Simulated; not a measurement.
**Screened interactions in TaO2 (1T sheet)**

How strongly is the local Coulomb interaction screened in TaO2 (1T sheet)?

Main program and level: unnamed code; non-magnetic PBE, then constrained RPA, plane waves, PAW.

### Step 1. Starting point

The cell holds 3 atoms: 1 Ta and 2 O. Cell: a = 3.040 Å, b = 3.040 Å, c = 28.793 Å, α = 90.0°, β = 90.0°, γ = 120.0°. Vacuum lies along c.

The structure was relaxed with PBE. The structure was generated from a model, not taken from a measurement. The runs that relaxed it are not among those shown. The program's search for lower electronic states was switched off, so nothing shows that the state found is the lowest. Spin-orbit coupling is left out unless a step names it. The default PAW set here is soft_2. Its files were made with PBE. The Coulomb interaction is cut off across the vacuum.

### Step 2. PBE bands and orbital weights

This step: DFT, PBE, plane waves, PAW.

Input file input.yaml:

```yaml
crystal:
  lattice:
    - [2.14945948, -2.14945948, 0.0]
    - [-2.14945948, 0.0, -2.14945948]
    - [16.6235821, 16.6235821, -16.6235821]
  atoms:
    - { symbol: Ta, position: [0.0, 0.0, 0.3211981356] }
    - { symbol: O, position: [0.3333333333, 0.6666666667, 0.3602235692] }
    - { symbol: O, position: [0.6666666667, 0.3333333333, 0.282172702] }
  periodic: [true, true, false]
kpoints:
  mp_grid: { grid: [9, 9, 1] }
  band_path:
    path:
      - [0.0, 0.0, 0.0]
      - [0.5, 0.0, 0.0]
      - [0.33333333, 0.33333333, 0.0]
      - [0.0, 0.0, 0.0]
    npoints: 10
hamiltonian:
  xc: pbe
scf:
  occupations: { method: gaussian, width: 0.08 }
  n_extra_bands: 19
  max_iter: 150
  lower_state_search: "off"
output:
  eigenvalues: true
  forces: true
  stress: true
  fatbands: true
  write_density: true
  write_potential: true
  elf: true
  volumetric_format: npy
```

Run with:

```bash
> dft run input.yaml --threads 8 --pin off --max-ram 14745MiB --backend cpu --events-out ev --progress --plain --runs-dir out
```

Numbers of over 12 decimals in the logs are rounded to 6 here.

What it wrote:

```text
scf.n_extra_bands = 19 over 13 filled bands (N_el = 25.0): the run solves 32 bands
Engine: dft, aarch64-unknown-linux-gnu
Pseudopotentials: kind: paw
Pseudopotential: Ta, paw, valence charge 13, recommended cutoff 420 eV (normal), Ta.paw
Pseudopotential: O, paw, valence charge 6, recommended cutoff 420 eV (normal), O.paw
Functional definition: PBE
  parameter kappa = 0.804
  parameter beta = 0.066725
  exchange = pbe_x(kappa = kappa, mu = beta*pi^2/3)
  correlation = pbe_c(beta = beta)
Crystal: 3 atoms, lattice volume = 230.412 Å³
Basis set: ecut = 420 eV, 4465 PW (Γ), exchange–correlation on 48×48×400 points (8 copies of the dense FFT grid, shifted against one another)
Bands: 32, of which v1, the nominal top of the filled ones, is band 13 counted from 1 (12 counted from 0)
Symmetry: 12 space group operations
Space group: P-3m1 (ITA 164), of the structure as read, at distance tolerance 6.1e-5 Å
k-points: 12 of 81
Non-local potential: Ta, projectors of the file, l = 0: 3, l = 1: 2, l = 2: 2, l = 3: 1
Non-local potential: O, projectors of the file, l = 0: 2, l = 1: 2, l = 2: 1
PAW form: soft (Blöchl's): semilocal exchange-correlation on the pseudo side does not see the compensation charge
PAW one-centre angular grid: Ta, 590 points (default); XC on 64 Gauss nodes
PAW one-centre angular grid: O, 110 points (default); XC on 64 Gauss nodes
Initial density: superposition of atomic densities (neutral atoms: chi_scale 0, normalization atom), corrected by the library's trained network
Initial wavefunctions: pseudopotential atomic-orbital guess
Functional: x = pbe(κ = 0.804, μ = 0.219515), c = pbe(β = 0.066725)
SCF iter   1: F=—  HF=-11069.091518 eV  |F-HF|=—  |Δ(HF+E_count)|=         —  Δρ=2.93e-3  dr2=1.32e-2  ethr=1.77e-3  ⟨swp⟩=11.7  Hψ=2996  notcnv=0  defer=81
preconditioner: auto → LDOS  [insulator: Δε(μ)=0.224 eV  Ē_g=17.693 eV  σ=0.080 eV  W_gap=0.72  n_scr=16 (ndim 8)  ℏωp=10.1 eV  f_vac=0.817  D(μ)=2.50/eV (n_scr^D=12)  ε∞_Penn≈1.3  β→1.0]
SCF iter   2: F=—  HF=-11069.092457 eV  |F-HF|=—  |Δ(HF+E_count)|=   9.39e-4  Δρ=1.27e-3  dr2=2.11e-3  ethr=5.29e-5  ⟨swp⟩=3.8  Hψ=869  notcnv=0  defer=163
SCF iter   3: F=—  HF=-11069.092045 eV  |F-HF|=—  |Δ(HF+E_count)|=   4.12e-4  Δρ=3.25e-4  dr2=2.34e-4  ethr=8.46e-6  ⟨swp⟩=3.1  Hψ=433  notcnv=0  defer=163
SCF iter   4: F=—  HF=-11069.092084 eV  |F-HF|=—  |Δ(HF+E_count)|=   3.86e-5  Δρ=9.28e-5  dr2=2.34e-5  ethr=9.37e-7  ⟨swp⟩=3.3  Hψ=434  notcnv=0  defer=163
SCF iter   5: F=—  HF=-11069.092051 eV  |F-HF|=—  |Δ(HF+E_count)|=   3.30e-5  Δρ=1.82e-5  dr2=7.11e-7  ethr=9.35e-8  ⟨swp⟩=3.0  Hψ=457  notcnv=0  defer=163
SCF iter   6: F=-11069.092052 eV  HF=-11069.092052 eV  |F-HF|=1.33e-7  |Δ(HF+E_count)|=   1.02e-6  Δρ=4.66e-6  dr2=5.62e-8  ethr=4.00e-10  ⟨swp⟩=36.8  Hψ=5727  notcnv=0
SCF 1 converged in 6 iterations: F = -11069.092052 eV  dr2 = 5.62e-8
  greatest PAW one-centre occupation: 0.999 electrons in one spin orbital (limit 2), on the Ta atom at site 0 (counted from 0), in its partial waves of l = 0
NSCF: frozen V_eff on 31 k-points
WARN: The input density's exchange-correlation potential varies sharply where the density is thin. Do not read a vacuum level from v_tot or v_xc, or from such a field of the output density. On a cell that repeats whose density bears no net charge and no dipole along the vacuum's axis use v_es (v_loc + v_h of the components); under efield.dipole_correction with no amplitude use v_es + v_field, which holds any external [...]
SCF converged after 6 iterations
Free energy (F): -11069.092052 eV
Harris-Foulkes:  -11069.092052 eV  (|F-HF|=1.33e-7)
Internal energy: -11069.084220 eV  (E = F + TS)
E sigma→0 (E₀):  -11069.088136 eV
Entropy (-TS):   -0.007832 eV (-2.611 meV/atom)
Fermi energy:    -5.090864 eV
--- Per-component energies (eV) ---
  E_band       = -638.990140
  E_kinetic    = 714.742782
  E_local      = -44733.984590  (includes V_loc(G=0)·N_el)
  E_nonlocal   = 109.721584
  E_hartree    = 21922.903069
  E_xc         = -365.376958
  E_vxc        = -391.424041  (∫ρ·V_xc dr)
  E_paw        = -8712.349341  (= ΣΔE_a)
  E_vpaw       = -183.844790  (= ΣTr[D̂ρ^β])
  E_aug_tail   = 0.005103  (compensation charges beyond the density's cutoff)
  E_ewald      = 19995.254132
  E_smearing   = -0.007832  (= −TS)
  E_closure    = -0.000000  (closes the sum)
  Σ components = -11069.092052   (vs F -11069.092052, Δ=0.00e0)
--- Forces (eV/Å), atoms counted from 1 ---
  atom   1  Ta     0.00000000     0.00000000     0.00000000
  atom   2  O     -0.00345537    -0.00345537     0.00345537
  atom   3  O      0.00345537     0.00345537    -0.00345537
  max |Σ_I F_I| component: 1.39e-17 eV/Å
--- 2D stress c σ (N/m, compression-positive) ---
        0.019126      -0.009563       0.009563
       -0.009563       0.019126       0.009563
        0.009563       0.009563       0.019126
  P = ½ c Tr σ = 0.0287 N/m
--- Band table (eV; the first three rows and the last of 12) ---
  k-point 0: bands = [... 9 lower, -9.6431, -9.1505, -9.1505, -4.9498, -4.9498, -3.4698, -2.3462, -0.4633 (-0.4647°), ... 15 higher]
  k-point 1: bands = [... 9 lower, -9.8048, -9.3900, -9.3733, -5.0285, -4.6120, -3.4346, -1.8350, -0.7706 (-0.7706°), ... 15 higher]
  k-point 2: bands = [... 9 lower, -10.9531, -9.7443, -9.1183, -5.2798, -3.8602, -3.3130, -1.2600, -0.2790 (-0.2790°), ... 15 higher]
  k-point 11: bands = [... 9 lower, -10.5071, -10.5071, -9.8829, -4.1475, -3.6381, -3.6381, 0.5963, 0.5963, ... 15 higher]
  ° read free of the cell's end (the report's vacuum.weakly_bound_levels)
  °? not known for the slab's own: over its row's bound_up_to_ev there, or no deeper under its free states than its continued_xc_part_ev in size
```

It took 2.5 s on 8 threads of Arm Neoverse V2, shared host; peak memory 0.65 GiB.

In the SCF lines HF is the Harris–Foulkes energy and dr2 the Hartree energy of the density residual, in eV; the loop may stop once dr2 is under the threshold and the program's other checks hold. Hψ counts applications of the Hamiltonian.

Electronic bands along the path, in eV, zero at the Fermi level:

```csv
point,band 9,band 10,band 11,band 12,band 13,band 14,band 15,band 16
Γ,-7.24,-4.55,-4.06,-4.06,0.14,0.14,1.62,2.74
halfway,-6.72,-6.04,-4.71,-4.03,-0.26,1.44,1.83,3.92
M,-5.94,-5.90,-4.62,-4.51,-0.72,2.47,2.73,5.48
halfway,-5.82,-5.55,-5.48,-4.58,-0.03,2.02,2.16,5.62
K,-6.80,-5.42,-5.42,-4.79,0.94,1.45,1.45,5.69
halfway,-6.75,-5.67,-5.36,-4.03,0.34,0.70,2.38,4.52
Γ,-7.24,-4.55,-4.06,-4.06,0.14,0.14,1.62,2.74
```

Of the projections kept (Ta 5d, O 2p), the largest for each band there; the rest of the weight can lie on other orbitals:

```csv
point,band 9,band 10,band 11,band 12,band 13,band 14,band 15,band 16
Γ,O 2p 0.60,O 2p 0.98,O 2p 0.98,O 2p 0.98,Ta 5d 0.95,Ta 5d 0.95,Ta 5d 0.57,O 2p 0.09
M,O 2p 0.70,O 2p 0.94,O 2p 0.97,O 2p 0.96,Ta 5d 0.67,Ta 5d 0.84,Ta 5d 0.99,Ta 5d 0.63
K,O 2p 0.81,O 2p 0.78,O 2p 0.78,O 2p 0.97,Ta 5d 0.95,Ta 5d 0.69,Ta 5d 0.69,Ta 5d 0.63
Γ,O 2p 0.60,O 2p 0.98,O 2p 0.98,O 2p 0.98,Ta 5d 0.95,Ta 5d 0.95,Ta 5d 0.57,O 2p 0.09
```

Electrostatic potential energy in the ca plane at fractional y = 0.333, with atoms of O within 0.2 Å of it. With pseudopotentials it is smooth inside the atoms' cores, unlike the true potential.

Values in eV, 5 rows by 16 columns, each cell a mean:
```
  0   0   0   0   0   0  -1 -17 -13  -8  -2   0   0   0   0   0
  0   0   0   0   0   0  -2 -28 -14  -5  -1   0   0   0   0   0
  0   0   0   0   0   0  -1 -17 -13  -7  -2   0   0   0   0   0
  0   0   0   0   0   0  -1  -6 -22 -14  -2   0   0   0   0   0
  0   0   0   0   0   0  -1  -6 -23 -14  -2   0   0   0   0   0
```
Columns run along c (16.0 Å, from fractional 0.02 to 0.58 of the cell; values clipped at the 3rd and 97th percentile), rows up along a (3.0 Å). Atoms in or near the plane, at fractional coordinates: O at (0.28, 0.67).

Valence density in the ca plane at fractional y = 0.333, with atoms of O within 0.2 Å of it. It is the smooth field of the valence electrons, not physical close to the nuclei.

Values in e/Å³, 5 rows by 16 columns, each cell a mean:
```
0.0 0.0 0.0 0.0 0.0 0.0 0.1 1.7 0.6 0.2 0.1 0.0 0.0 0.0 0.0 0.0
0.0 0.0 0.0 0.0 0.0 0.0 0.3 5.1 1.1 0.1 0.0 0.0 0.0 0.0 0.0 0.0
0.0 0.0 0.0 0.0 0.0 0.0 0.1 1.8 0.6 0.2 0.1 0.0 0.0 0.0 0.0 0.0
0.0 0.0 0.0 0.0 0.0 0.0 0.0 0.2 0.7 0.6 0.2 0.0 0.0 0.0 0.0 0.0
0.0 0.0 0.0 0.0 0.0 0.0 0.0 0.2 0.7 0.6 0.2 0.0 0.0 0.0 0.0 0.0
```
Columns run along c (16.0 Å, from fractional 0.02 to 0.58 of the cell), rows up along a (3.0 Å). Atoms in or near the plane, at fractional coordinates: O at (0.28, 0.67).

### Step 3. Constrained RPA: Ta t2g, bands v1 to c2, 6×6×1 mesh, medium accuracy

Constrained RPA screens the interaction with every transition except those inside the target bands, which a later many-body model would treat itself.

This step: constrained RPA on PBE, plane waves, PAW.

input.yaml, the sections that differ from step 2:

```yaml
kpoints:
  mp_grid: { grid: [9, 9, 1] }
output:
  crpa:
    kmesh: [6, 6, 1]
    target_bands: [v1, c2]
    projections: [{ species: Ta, l: d, shell: 5, orbitals: [dxz, dyz, dxy] }]
  local_orbitals:
    kmesh: [12, 12, 1]
    orbitals: [{ species: Ta, l: d, shell: 5, orbitals: [dxz, dyz, dxy] }]
    window: { bands: [v1, c2] }
    seedname: lo
# crystal, hamiltonian, scf: as in step 2
```

What it wrote:

```text
[...]
Crystal: 3 atoms, lattice volume = 230.412 Å³
Basis set: ecut = 420 eV, 4465 PW (Γ)
Bands: 32, of which v1, the nominal top of the filled ones, is band 13 counted from 1 (12 counted from 0)
Symmetry: 12 space group operations
[...]
k-points: 12 of 81
[...]
SCF iter   1: F=—  HF=-11069.091454 eV  |F-HF|=—  |Δ(HF+E_count)|=         —  Δρ=2.93e-3  dr2=1.32e-2  ethr=1.77e-3  ⟨swp⟩=11.7  Hψ=2996  notcnv=0  defer=81
[...]
SCF iter   6: F=-11069.092104 eV  HF=-11069.092104 eV  |F-HF|=2.04e-8  |Δ(HF+E_count)|=   9.13e-7  Δρ=4.68e-6  dr2=5.78e-8  ethr=4.00e-10  ⟨swp⟩=23.9  Hψ=4089  notcnv=0
SCF 1 converged in 6 iterations: F = -11069.092104 eV  dr2 = 5.78e-8
[...]
NSCF: frozen V_eff on 22 k-points
[...]
cRPA screening: q 1/36
cRPA screening: q 2/36
cRPA screening: q 8/36 (q-point 3)
cRPA screening: q 14/36 (q-point 4)
cRPA screening: q 17/36 (q-point 8)
cRPA screening: q 23/36 (q-point 9)
cRPA screening: q 35/36 (q-point 15)
SCF converged after 6 iterations
Free energy (F): -11069.092104 eV
[...]
Internal energy: -11069.084272 eV  (E = F + TS)
E sigma→0 (E₀):  -11069.088188 eV
Entropy (-TS):   -0.007832 eV (-2.611 meV/atom)
Fermi energy:    -5.090724 eV
[...]
--- Band table (eV; the first three rows and the last of 12) ---
  k-point 0: bands = [... 9 lower, -9.6430, -9.1504, -9.1504, -4.9496, -4.9496, -3.4696, -2.3453, -0.4667, ... 15 higher]
  k-point 1: bands = [... 9 lower, -9.8047, -9.3898, -9.3732, -5.0283, -4.6119, -3.4344, -1.8340, -0.7695, ... 15 higher]
  k-point 2: bands = [... 9 lower, -10.9529, -9.7441, -9.1181, -5.2797, -3.8601, -3.3129, -1.2593, -0.2776, ... 15 higher]
  k-point 11: bands = [... 9 lower, -10.5069, -10.5069, -9.8828, -4.1473, -3.6380, -3.6380, 0.5965, 0.5965, ... 15 higher]
  the weakly bound empty levels are not read free of the cell's end (no_gap_told)
--- cRPA (band scheme, projected local orbitals): target bands 13..15 (1-based), 3 Wannier function(s), 6×6×1 mesh, 30 bands' worth read of 35 solved, ecut_chi 136.0 eV, v(q+G=0) probe_charge, pair densities all_electron ---
  χ-basis size per q: N_G = 793..846
  window electrons = 1.0000, filled by tetrahedron_uncorrected; constrained ε̄⁻¹(q = 0, 0) head = 0.732364; min gauge Gram eig = 0.5740
  Kanamori averages over each shell's own Wannier functions (sites counted from 0, functions from 1):
    Site 0, 5D, 3 of 5 d orbitals (Wannier functions 1, 2, 3; wannier90's mr 2, 3, 5):
      screened: U = 4.3368 eV, U' = 3.7138 eV, J = 0.3047 eV
      screened, to within: U = 1.5e-2 eV, U' = 1.5e-2 eV, J = 7.1e-4 eV
      bare: V = 11.0789 eV, V' = 10.1754 eV, J = 0.4171 eV
  Hermiticity witness max|P − P†| over intra, direct and exchange elements: 6.22e-15 eV (screened), 4.14e-17 eV (bare)
  Reality witness max|Im| over intra, direct and exchange elements: 8.31e-17 eV (screened), 2.54e-17 eV (bare)
```

Elapsed: 23 s, on 8 threads; peak memory 2 GiB; 2.6 min of CPU time.

Numbers from this step:

| Property | Result |
| --- | --- |
| U | 4.337 eV |
| U prime (inter-orbital) | 3.714 eV |
| J | 0.3047 eV |
| bare V | 11.08 eV |
| bare J | 0.4171 eV |
| stated bound on U | 0.01460 eV |
| U over bare V | 0.3914 |
| electrons in the window | 1.000 |
| head of the constrained inverse dielectric matrix | 0.7324 |
| least eigenvalue of the projection's overlap | 0.5740 |
| target functions | 3 |
| bands in the sums | 30 |
| r.m.s. miss of the model bands | 2.06e-4 eV |
| width of the target bands | 3.445 eV |
| weight of the projected orbitals in the window | 0.7889 |

On the Ta t2g shell, screening brings the on-site interaction from 11.1 eV down to U = 4.34 eV.

Kanamori averages over each shell's functions. Crpa shells, by row:

```csv
site,element,shell,orbitals,U (eV),U' (eV),J (eV),bare V (eV),bare V' (eV),bare J (eV),bound on U (eV)
1,Ta,5D,3,4.337,3.714,0.3047,11.08,10.18,0.4171,0.0146
```

Density-density elements U_iijj, eV. U matrix, by row:

```csv
orbital,Ta1 dxz,Ta1 dyz,Ta1 dxy
Ta1 dxz,4.337,3.714,3.714
Ta1 dyz,3.714,4.337,3.714
Ta1 dxy,3.714,3.714,4.337
```

Exchange elements U_ijji, eV. J matrix, by row:

```csv
orbital,Ta1 dxz,Ta1 dyz,Ta1 dxy
Ta1 dxz,-,0.305,0.305
Ta1 dyz,0.305,-,0.305
Ta1 dxy,0.305,0.305,-
```

Projected local orbitals of the target window. Electronic bands along the path, in eV, zero at the Fermi level; # counts the bands kept:

```csv
point,#1,#2,#3
Γ,0.14,0.14,1.62
halfway,-0.26,1.44,1.83
M,-0.72,2.47,2.73
halfway,-0.03,2.02,2.16
K,0.94,1.45,1.45
halfway,0.34,0.70,2.38
Γ,0.14,0.14,1.62
```

The same for Kohn-Sham, solved directly:

```csv
point,#1,#2,#3
Γ,0.14,0.14,1.62
M,-0.72,2.47,2.73
K,0.94,1.45,1.45
Γ,0.14,0.14,1.62
```

The first set of electronic bands as a text plot (rows in eV, shown from -0.7 to 1.5 only):

```
    1.4 |         **                    ***
    1.3 |
    1.2 |                                  **
    1.1 |
    1.0 |       **
    1.0 |                                **  **
    0.9 |                               *
    0.8 |                                  **
    0.7 |     **                      **     ************
    0.6 |                                      ***       **
    0.5 |                                         **
    0.4 |   **                       *                     **
    0.3 |                                           **
    0.2 | **                        *                 ***    ***
    0.1 |***                                             ********
    0.1 |   **
    0.0 |     **                   *
   -0.1 |       **
   -0.2 |                         *
   -0.3 |         **
   -0.4 |           **          **
   -0.5 |             **
   -0.6 |               **     *
   -0.7 |                 *****
         Γ                   M           K                      Γ
```

Onsite levels, by row:

```csv
orbital,level less Fermi level (eV)
Ta1 dxz,1.2
Ta1 dyz,1.2
Ta1 dxy,1.2
```

Largest distinct elements between sites. Hoppings, by row:

```csv
from,to,cell,distance (Å),t (eV)
Ta1 dxz,Ta1 dxz,0 -1 0,3.04,-0.6455
Ta1 dyz,Ta1 dyz,1 0 0,3.04,0.1912
Ta1 dyz,Ta1 dxz,0 1 0,3.04,0.0826
Ta1 dxy,Ta1 dxz,1 1 0,3.04,-0.0695
Ta1 dxy,Ta1 dxy,1 -1 0,5.265,-0.0341
Ta1 dxy,Ta1 dxz,2 2 0,6.08,0.0225
Ta1 dyz,Ta1 dyz,3 3 0,9.119,-0.0199
Ta1 dxy,Ta1 dxy,-2 0 0,6.08,0.0164
Ta1 dxz,Ta1 dxz,2 1 0,5.265,0.0133
Ta1 dxz,Ta1 dxz,1 -2 0,8.043,0.0123
Ta1 dxy,Ta1 dxy,2 2 0,6.08,0.0093
Ta1 dyz,Ta1 dxy,-1 -2 0,5.265,0.0073
```

(Part 1 of 2 ends here.)

[Paths, hosts, dates, memory and timing lines, banners, echoed tables and standing remarks are left out of the program output.]

[Logs are printed without paths, hosts, clocks, repeated set-up lines and the standing remarks that a program may print on its own settings, such as how far it seeks lower states.]

[Runs of the session that timed out or met a known fault of the program may be left out.]

[Hosts, paths, dates, database ids (printed as entryN), source tags and the programs' standing remarks are cut or masked in the printed files.]
